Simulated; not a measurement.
# I on Rh(100): change of the work function, part 2 of 5

How does I on the top site change the work function of Rh(100) as the layer fills?

Plane-wave DFT, PBEsol, built-in PAW (the session's first sound run).

So far, work function, upper face (eV): step 2 (the clean slab) 5.20.

### 3. The covered slab, k-mesh 4×4×1, coverage 0.111 ML

System of this step: Rh36I (I/Rh(100)). The cell holds 37 atoms: 36 Rh and 1 I. Its edges and angles: a = 8.061 Å, b = 8.061 Å, c = 26.540 Å, α = 90.0°, β = 90.0°, γ = 90.0°. Vacuum lies along c.

The clean slab as it ended is repeated in the plane and the adsorbate is set on one face; the cell's size fixes the coverage, and the k-mesh shrinks with it to keep the sampling density about even. Adsorbate and upper layers relax, since the dipole depends on the height.

input.yaml reads:

```yaml
crystal:
  lattice:
    - [8.0610173055, 0.0, 0.0]
    - [0.0, 8.0610173055, 0.0]
    - [0.0, 0.0, 26.5402025837]
  atoms:
    - { symbol: Rh, position: [0.1666666667, 0.1666666667, 0.3391081877] }
    - { symbol: Rh, position: [0.0, 0.0, 0.410697694] }
    - { symbol: Rh, position: [0.1666666667, 0.1666666667, 0.4816325056] }
    - { symbol: Rh, position: [0.0, 0.0, 0.5497208447] }
    - { symbol: Rh, position: [0.1666666667, 0.5, 0.3391081877] }
    - { symbol: Rh, position: [0.0, 0.3333333333, 0.410697694] }
    - { symbol: Rh, position: [0.1666666667, 0.5, 0.4816325056] }
    - { symbol: Rh, position: [0.0, 0.3333333333, 0.5497208447] }
    - { symbol: Rh, position: [0.1666666667, 0.8333333333, 0.3391081877] }
    - { symbol: Rh, position: [0.0, 0.6666666667, 0.410697694] }
    - { symbol: Rh, position: [0.1666666667, 0.8333333333, 0.4816325056] }
    - { symbol: Rh, position: [0.0, 0.6666666667, 0.5497208447] }
    - { symbol: Rh, position: [0.5, 0.1666666667, 0.3391081877] }
    - { symbol: Rh, position: [0.3333333333, 0.0, 0.410697694] }
    - { symbol: Rh, position: [0.5, 0.1666666667, 0.4816325056] }
    - { symbol: Rh, position: [0.3333333333, 0.0, 0.5497208447] }
    - { symbol: Rh, position: [0.5, 0.5, 0.3391081877] }
    - { symbol: Rh, position: [0.3333333333, 0.3333333333, 0.410697694] }
    - { symbol: Rh, position: [0.5, 0.5, 0.4816325056] }
    - { symbol: Rh, position: [0.3333333333, 0.3333333333, 0.5497208447] }
    - { symbol: Rh, position: [0.5, 0.8333333333, 0.3391081877] }
    - { symbol: Rh, position: [0.3333333333, 0.6666666667, 0.410697694] }
    - { symbol: Rh, position: [0.5, 0.8333333333, 0.4816325056] }
    - { symbol: Rh, position: [0.3333333333, 0.6666666667, 0.5497208447] }
    - { symbol: Rh, position: [0.8333333333, 0.1666666667, 0.3391081877] }
    - { symbol: Rh, position: [0.6666666667, 0.0, 0.410697694] }
    - { symbol: Rh, position: [0.8333333333, 0.1666666667, 0.4816325056] }
    - { symbol: Rh, position: [0.6666666667, 0.0, 0.5497208447] }
    - { symbol: Rh, position: [0.8333333333, 0.5, 0.3391081877] }
    - { symbol: Rh, position: [0.6666666667, 0.3333333333, 0.410697694] }
    - { symbol: Rh, position: [0.8333333333, 0.5, 0.4816325056] }
    - { symbol: Rh, position: [0.6666666667, 0.3333333333, 0.5497208447] }
    - { symbol: Rh, position: [0.8333333333, 0.8333333333, 0.3391081877] }
    - { symbol: Rh, position: [0.6666666667, 0.6666666667, 0.410697694] }
    - { symbol: Rh, position: [0.8333333333, 0.8333333333, 0.4816325056] }
    - { symbol: Rh, position: [0.6666666667, 0.6666666667, 0.5497208447] }
    - { symbol: I, position: [0.0, 0.0, 0.6608918123] }
kpoints:
  mp_grid: { grid: [4, 4, 1] }
hamiltonian:
  xc: pbesol
scf:
  occupations: { method: fermi_dirac, width: 0.1 }
  convergence: { dr2_threshold: 1.0e-08 }
efield:
  axis: 3
  dipole_correction: true
  ramp_position: 0.97
  ramp_width: 0.06
relax:
  f_tol: 0.02
  max_steps: 60
  constraints:
    - { sites: [0, 1, 4, 5, 8, 9, 12, 13, 16, 17, 20, 21, 24, 25, 28, 29, 32, 33] }
output:
  bader: true
  write_potential: true
  write_density: true
  volumetric_format: npy
```

Run with:

```sh
$ dft run input.yaml --threads 4 --pin off --max-ram 12288MiB --backend cpu --events-out ev --progress --plain --runs-dir out
```

Numbers of over 12 decimals in the logs are rounded to 6 here.

What it wrote:

```text
[...]
Crystal: 37 atoms, lattice volume = 1724.582 Å³
Basis set: ecut = 420 eV, 33777 PW (Γ), exchange–correlation on 108×108×360 points (8 copies of the dense FFT grid, shifted against one another)
Bands: 378, of which v1, the nominal top of the filled ones, is band 315 counted from 1 (314 counted from 0)
Symmetry: 8 space group operations
[...]
k-points: 6 of 16
[...]
SCF iter   1: F=—  HF=-235605.386393 eV  |F-HF|=—  |Δ(HF+E_count)|=         —  Δρ=8.00e-3  dr2=2.23e0  ethr=1.77e-3  p=-0.117 e·Å  D=-1.23e-2 V/Å  ΔV_dip=0.33 eV  dr2_dipole=1.43e-2  V_vac-E_F(+/−)=5.17/4.84 eV  ⟨swp⟩=7.7  Hψ=9473  notcnv=0  defer=63
[...]
SCF iter  11: F=-235605.110019 eV  HF=-235605.110019 eV  |F-HF|=2.35e-8  |Δ(HF+E_count)|=   1.54e-7  Δρ=4.06e-7  dr2=9.97e-9  ethr=1.59e-12  p=-0.161 e·Å  D=-1.69e-2 V/Å  ΔV_dip=0.45 eV  dr2_dipole=2.07e-9  V_vac-E_F(+/−)=5.66/5.21 eV  ⟨swp⟩=9.7  Hψ=15724  notcnv=0
SCF 1 converged in 11 iterations: F = -235605.110019 eV  dr2 = 9.97e-9
[...]
relax step   1: F+E_penalty+E_count = -235605.11001948 eV  Δ(F+E_penalty+E_count) = +0.000e0 eV  max|allowed force component| = 1.917e0 eV/Å  Δτ_max = 0.0000 Å  (11 SCF iters, accepted)
[...]
SCF iter  11: F=-235605.492161 eV  HF=-235605.492161 eV  |F-HF|=3.18e-8  |Δ(HF+E_count)|=   5.17e-8  Δρ=3.49e-7  dr2=3.74e-9  ethr=1.59e-12  p=-0.075 e·Å  D=-7.92e-3 V/Å  ΔV_dip=0.21 eV  dr2_dipole=5.02e-11  V_vac-E_F(+/−)=5.42/5.21 eV  ⟨swp⟩=9.5  Hψ=14732  notcnv=0
SCF 2 converged in 11 iterations: F = -235605.492161 eV  dr2 = 3.74e-9
[...]
relax step   2: F+E_penalty+E_count = -235605.49216057 eV  Δ(F+E_penalty+E_count) = -3.821e-1 eV  max|allowed force component| = 1.531e0 eV/Å  Δτ_max = 0.1948 Å  (11 SCF iters, accepted)
SCF iter   1: F=—  HF=-235605.730495 eV  |F-HF|=—  |Δ(HF+E_count)|=         —  Δρ=2.78e-3  dr2=3.87e-1  ethr=5.78e-4  p=-0.075 e·Å  D=-7.92e-3 V/Å  ΔV_dip=0.21 eV  dr2_dipole=8.17e-2  V_vac-E_F(+/−)=5.42/5.21 eV  ⟨swp⟩=5.2  Hψ=5367  notcnv=0  defer=116
[...]
SCF iter  11: F=-235605.679544 eV  HF=-235605.679544 eV  |F-HF|=5.66e-8  |Δ(HF+E_count)|=   1.18e-7  Δρ=4.78e-7  dr2=6.56e-9  ethr=1.59e-12  p=0.007 e·Å  D=7.51e-4 V/Å  ΔV_dip=-0.02 eV  dr2_dipole=7.11e-11  V_vac-E_F(+/−)=5.19/5.21 eV  ⟨swp⟩=9.5  Hψ=15373  notcnv=0
SCF 3 converged in 11 iterations: F = -235605.679544 eV  dr2 = 6.56e-9
relax step   3: F+E_penalty+E_count = -235605.67954431 eV  Δ(F+E_penalty+E_count) = -1.874e-1 eV  max|allowed force component| = 8.090e-1 eV/Å  Δτ_max = 0.1949 Å  (11 SCF iters, accepted)
[...]
relax step   4: F+E_penalty+E_count = -235605.70531399 eV  Δ(F+E_penalty+E_count) = -2.577e-2 eV  max|allowed force component| = 4.065e-1 eV/Å  Δτ_max = 0.1433 Å  (10 SCF iters, accepted)
[...]
relax step   5: F+E_penalty+E_count = -235605.71408068 eV  Δ(F+E_penalty+E_count) = -8.767e-3 eV  max|allowed force component| = 2.211e-2 eV/Å  Δτ_max = 0.0413 Å  (10 SCF iters, accepted)
SCF iter   1: F=—  HF=-235605.713227 eV  |F-HF|=—  |Δ(HF+E_count)|=         —  Δρ=7.86e-5  dr2=2.04e-4  ethr=1.03e-6  p=0.020 e·Å  D=2.14e-3 V/Å  ΔV_dip=-0.06 eV  dr2_dipole=3.58e-5  V_vac-E_F(+/−)=5.15/5.21 eV  ⟨swp⟩=2.2  Hψ=3728  notcnv=0  defer=112
[...]
SCF iter   7: F=-235605.714117 eV  HF=-235605.714117 eV  |F-HF|=6.60e-8  |Δ(HF+E_count)|=   6.50e-8  Δρ=4.38e-7  dr2=4.55e-9  ethr=1.59e-12  p=0.019 e·Å  D=1.99e-3 V/Å  ΔV_dip=-0.05 eV  dr2_dipole=1.90e-11  V_vac-E_F(+/−)=5.16/5.21 eV  ⟨swp⟩=9.8  Hψ=15566  notcnv=0
SCF 6 converged in 7 iterations: F = -235605.714117 eV  dr2 = 4.55e-9
relax step   6: F+E_penalty+E_count = -235605.71411707 eV  Δ(F+E_penalty+E_count) = -3.639e-5 eV  max|allowed force component| = 1.286e-2 eV/Å  Δτ_max = 0.0044 Å  (7 SCF iters, accepted)
NSCF: frozen V_eff on 6 k-points
[...]
SCF converged after 7 iterations
Free energy (F): -235605.714117 eV
[...]
Internal energy: -235603.463102 eV  (E = F + TS)
E sigma→0 (E₀):  -235604.588610 eV
Entropy (-TS):   -2.251015 eV (-60.838 meV/atom)
Fermi energy:    2.951726 eV
Dipole field:    D = 0.001989 V/Å  (p = 0.018955 e·Å, saw-weighted, corrected)
Work function:   Φ+ = 5.1561 eV   Φ− = 5.2089 eV
[...]
--- Forces (eV/Å), atoms counted from 1 ---
  atom   1  Rh    -0.00947825    -0.00947825     0.67042754
  atom   2  Rh    -0.00000000     0.00000000    -0.65883555
  atom   3  Rh    -0.00022037    -0.00022037     0.00002298
  atom   4  Rh     0.00000000     0.00000000     0.00977425
  atom   5  Rh    -0.00771835     0.00000000     0.67658194
  atom   6  Rh     0.00000000     0.00683625    -0.67231647
  atom   7  Rh     0.00004497     0.00000000     0.00007032
  atom   8  Rh     0.00000000    -0.00112047     0.00127797
  atom   9  Rh    -0.00947825     0.00947825     0.67042754
  atom  10  Rh     0.00000000    -0.00683625    -0.67231647
  atom  11  Rh    -0.00022037     0.00022037     0.00002298
  atom  12  Rh     0.00000000     0.00112047     0.00127797
  atom  13  Rh     0.00000000    -0.00771835     0.67658194
  atom  14  Rh     0.00683625     0.00000000    -0.67231647
  atom  15  Rh     0.00000000     0.00004497     0.00007032
  atom  16  Rh    -0.00112047     0.00000000     0.00127797
  atom  17  Rh     0.00000000     0.00000000     0.72707786
  atom  18  Rh     0.02788163     0.02788163    -0.69208199
  atom  19  Rh     0.00000000     0.00000000    -0.00028000
  atom  20  Rh    -0.00066284    -0.00066284    -0.00020182
  atom  21  Rh     0.00000000     0.00771835     0.67658194
  atom  22  Rh     0.02788163    -0.02788163    -0.69208199
  atom  23  Rh     0.00000000    -0.00004497     0.00007032
  atom  24  Rh    -0.00066284     0.00066284    -0.00020182
  atom  25  Rh     0.00947825    -0.00947825     0.67042754
  atom  26  Rh    -0.00683625     0.00000000    -0.67231647
  atom  27  Rh     0.00022037    -0.00022037     0.00002298
  atom  28  Rh     0.00112047     0.00000000     0.00127797
  atom  29  Rh     0.00771835     0.00000000     0.67658194
  atom  30  Rh    -0.02788163     0.02788163    -0.69208199
  atom  31  Rh    -0.00004497     0.00000000     0.00007032
  atom  32  Rh     0.00066284    -0.00066284    -0.00020182
  atom  33  Rh     0.00947825     0.00947825     0.67042754
  atom  34  Rh    -0.02788163    -0.02788163    -0.69208199
  atom  35  Rh     0.00022037     0.00022037     0.00002298
  atom  36  Rh     0.00066284     0.00066284    -0.00020182
  atom  37  I     -0.00000000     0.00000000    -0.01286186
  max |Σ_I F_I| component: 3.42e-6 eV/Å
--- Band table (eV; the first three rows and the last of 6) ---
  k-point 0: bands = [... 311 lower, 2.8096, 2.8811, 2.8811, 2.8870, 2.9556, 2.9788, 2.9788, 2.9830, ... 59 higher]
  k-point 1: bands = [... 311 lower, 2.8861, 2.8992, 2.9076, 2.9089, 2.9214, 2.9632, 2.9721, 3.0107, ... 59 higher]
  k-point 2: bands = [... 311 lower, 2.9574, 2.9624, 2.9751, 2.9829, 2.9841, 2.9844, 2.9916, 2.9968, ... 59 higher]
  k-point 5: bands = [... 311 lower, 2.8686, 2.8686, 2.8767, 2.9084, 2.9084, 2.9774, 3.0262, 3.0262, ... 59 higher]
--- Relaxed structure (6 steps of the walk, 6 accepted, 0 SCFs on fresh bases) ---
  F+E_penalty+E_count = -235605.71411707 eV   max|allowed force component| = 1.286e-2 eV/Å
  atoms:
    - { symbol: Rh, position: [0.1666666667, 0.1666666667, 0.339108] }
    - { symbol: Rh, position: [0.0, 0.0, 0.410698] }
    - { symbol: Rh, position: [0.166998, 0.166998, 0.481722] }
    - { symbol: Rh, position: [0, 0.0, 0.549059] }
    - { symbol: Rh, position: [0.1666666667, 0.5, 0.339108] }
    - { symbol: Rh, position: [0.0, 0.3333333333, 0.410698] }
    - { symbol: Rh, position: [0.166065, 0.5, 0.481672] }
    - { symbol: Rh, position: [0, 0.334084, 0.550465] }
    - { symbol: Rh, position: [0.1666666667, 0.833333, 0.339108] }
    - { symbol: Rh, position: [0.0, 0.6666666667, 0.410698] }
    - { symbol: Rh, position: [0.166998, 0.833002, 0.481722] }
    - { symbol: Rh, position: [0, 0.665916, 0.550465] }
    - { symbol: Rh, position: [0.5, 0.1666666667, 0.339108] }
    - { symbol: Rh, position: [0.3333333333, 0.0, 0.410698] }
    - { symbol: Rh, position: [0.5, 0.166065, 0.481672] }
    - { symbol: Rh, position: [0.334084, 0.0, 0.550465] }
    - { symbol: Rh, position: [0.5, 0.5, 0.339108] }
    - { symbol: Rh, position: [0.3333333333, 0.3333333333, 0.410698] }
    - { symbol: Rh, position: [0.5, 0.5, 0.481443] }
    - { symbol: Rh, position: [0.334233, 0.334233, 0.549841] }
    - { symbol: Rh, position: [0.5, 0.833333, 0.339108] }
    - { symbol: Rh, position: [0.3333333333, 0.6666666667, 0.410698] }
    - { symbol: Rh, position: [0.5, 0.833935, 0.481672] }
    - { symbol: Rh, position: [0.334233, 0.665767, 0.549841] }
    - { symbol: Rh, position: [0.833333, 0.1666666667, 0.339108] }
    - { symbol: Rh, position: [0.6666666667, 0.0, 0.410698] }
    - { symbol: Rh, position: [0.833002, 0.166998, 0.481722] }
    - { symbol: Rh, position: [0.665916, 0, 0.550465] }
    - { symbol: Rh, position: [0.833333, 0.5, 0.339108] }
    - { symbol: Rh, position: [0.6666666667, 0.3333333333, 0.410698] }
    - { symbol: Rh, position: [0.833935, 0.5, 0.481672] }
    - { symbol: Rh, position: [0.665767, 0.334233, 0.549841] }
    - { symbol: Rh, position: [0.833333, 0.833333, 0.339108] }
    - { symbol: Rh, position: [0.6666666667, 0.6666666667, 0.410698] }
    - { symbol: Rh, position: [0.833002, 0.833002, 0.481722] }
    - { symbol: Rh, position: [0.665767, 0.665767, 0.549841] }
    - { symbol: I, position: [0, 0.0, 0.643221] }
--- Bader charges: 37 sites ---
  site symbol  charge [e]  shift [e]
     0     Rh     -0.0452     0.0001
     1     Rh      0.0390     0.0001
     2     Rh      0.0410     0.0002
     3     Rh     -0.0439     0.0009
     4     Rh     -0.0430     0.0001
     5     Rh      0.0389     0.0001
     6     Rh      0.0506     0.0002
     7     Rh     -0.0105     0.0002
     8     Rh     -0.0452     0.0001
     9     Rh      0.0389     0.0001
    10     Rh      0.0411     0.0002
    11     Rh     -0.0105     0.0002
    12     Rh     -0.0430     0.0001
    13     Rh      0.0389     0.0001
    14     Rh      0.0506     0.0002
    15     Rh     -0.0105     0.0002
    16     Rh     -0.0425     0.0001
    17     Rh      0.0371     0.0001
    18     Rh      0.0534     0.0003
    19     Rh     -0.0367     0.0002
    20     Rh     -0.0430     0.0001
    21     Rh      0.0371     0.0001
    22     Rh      0.0506     0.0002
    23     Rh     -0.0367     0.0002
    24     Rh     -0.0452     0.0001
    25     Rh      0.0389     0.0001
    26     Rh      0.0411     0.0002
    27     Rh     -0.0105     0.0002
    28     Rh     -0.0430     0.0001
    29     Rh      0.0371     0.0001
    30     Rh      0.0506     0.0002
    31     Rh     -0.0367     0.0002
    32     Rh     -0.0452     0.0001
    33     Rh      0.0371     0.0001
    34     Rh      0.0411     0.0002
    35     Rh     -0.0368     0.0002
    36      I     -0.1349     0.0011
  estimated error of the sums over rays = 7.0e-4 e
```

The job ended after 19 min (4 threads of Arm Neoverse V1, shared host; peak memory 9.2 GiB).

Relaxation path:

```
step  energy less that of the first step (eV)  largest force component (eV/Å)
   1                                   0.0000                          1.9174
   2                                  -0.3821                          1.5312
   3                                  -0.5695                          0.8090
   4                                  -0.5953                          0.4065
   5                                  -0.6041                          0.0221
   6                                  -0.6041                          0.0129
```

Forces are held to the 8 operations that the run works with; a distortion that breaks them can't arise in this run.

The atoms that moved most (Å):

```
atom      dx      dy      dz  length
 I37   0.000   0.000  -0.469   0.469
 Rh8   0.000   0.006   0.020   0.021
Rh16   0.006   0.000   0.020   0.021
Rh12   0.000  -0.006   0.020   0.021
Rh28  -0.006   0.000   0.020   0.021
 Rh4   0.000   0.000  -0.018   0.018
Rh36  -0.007  -0.007   0.003   0.011
Rh24   0.007  -0.007   0.003   0.011
```

The relaxed structure:

```xyz
37
Lattice="8.0610 0.0000 0.0000 0.0000 8.0610 0.0000 0.0000 0.0000 26.5402" Properties=species:S:1:pos:R:3
Rh    1.3435    1.3435    9.0000
Rh    0.0000    0.0000   10.9000
Rh    1.3462    1.3462   12.7850
Rh    0.0000    0.0000   14.5721
Rh    1.3435    4.0305    9.0000
Rh    0.0000    2.6870   10.9000
Rh    1.3387    4.0305   12.7837
Rh    0.0000    2.6931   14.6095
Rh    1.3435    6.7175    9.0000
Rh    0.0000    5.3740   10.9000
Rh    1.3462    6.7148   12.7850
Rh    0.0000    5.3680   14.6095
Rh    4.0305    1.3435    9.0000
Rh    2.6870    0.0000   10.9000
Rh    4.0305    1.3387   12.7837
Rh    2.6931    0.0000   14.6095
Rh    4.0305    4.0305    9.0000
Rh    2.6870    2.6870   10.9000
Rh    4.0305    4.0305   12.7776
Rh    2.6943    2.6943   14.5929
Rh    4.0305    6.7175    9.0000
Rh    2.6870    5.3740   10.9000
Rh    4.0305    6.7224   12.7837
Rh    2.6943    5.3668   14.5929
Rh    6.7175    1.3435    9.0000
Rh    5.3740    0.0000   10.9000
Rh    6.7148    1.3462   12.7850
Rh    5.3680    0.0000   14.6095
Rh    6.7175    4.0305    9.0000
Rh    5.3740    2.6870   10.9000
Rh    6.7224    4.0305   12.7837
Rh    5.3668    2.6943   14.5929
Rh    6.7175    6.7175    9.0000
Rh    5.3740    5.3740   10.9000
Rh    6.7148    6.7148   12.7850
Rh    5.3668    5.3668   14.5929
I     0.0000    0.0000   17.0712
```

This step gave:

```yaml
energy_at_zero_smearing: -235604.5886 eV
work_function_upper_face: 5.156 eV
work_function_lower_face: 5.209 eV
dipole_along_the_normal: 0.01895 e·Å
step_between_the_vacuum_levels: -0.05279 eV
```

Running mean over 1.9 Å of the planar mean; the ramp of the sawtooth is left out. The electron's electrostatic potential energy less the Fermi level by z:

```
z (Å)  electron's electrostatic potential energy less the Fermi level (eV)
    4                                                                 5.21
    5                                                                 5.21
    6                                                                 5.16
    7                                                                 4.53
    8                                                                -3.48
    9                                                                -12.3
   10                                                                -12.9
   11                                                                -13.2
   12                                                                -13.4
   13                                                                -13.6
   14                                                                -13.9
   15                                                                -10.7
   16                                                                0.805
   17                                                                 3.74
   18                                                                 4.42
   19                                                                 5.05
   20                                                                 5.15
   21                                                                 5.16
   22                                                                 5.16
   23                                                                 5.16
```

The relaxation took 6 steps and lowered the energy by 0.60 eV; the largest force on the free atoms ends at 0.013 eV/Å.

The covered face has 5.16 eV, -0.05 eV against the clean one; the bare back face has moved by +0.01 eV, a measure of how thin the slab is.

(Part 2 of 5 ends here.)

[Logs are printed without paths, hosts, clocks, repeated set-up lines and the standing remarks that a program may print on its own settings, such as how far it seeks lower states.]

[Hosts, paths, dates, database ids (printed as entryN), source tags and the programs' standing remarks are cut or masked in the printed files.]

[Maps of the electrostatic potential energy from the program leave out the sawtooth potential of an applied field or a dipole correction, so their vacuum need not be flat; planar profiles and work functions include it.]
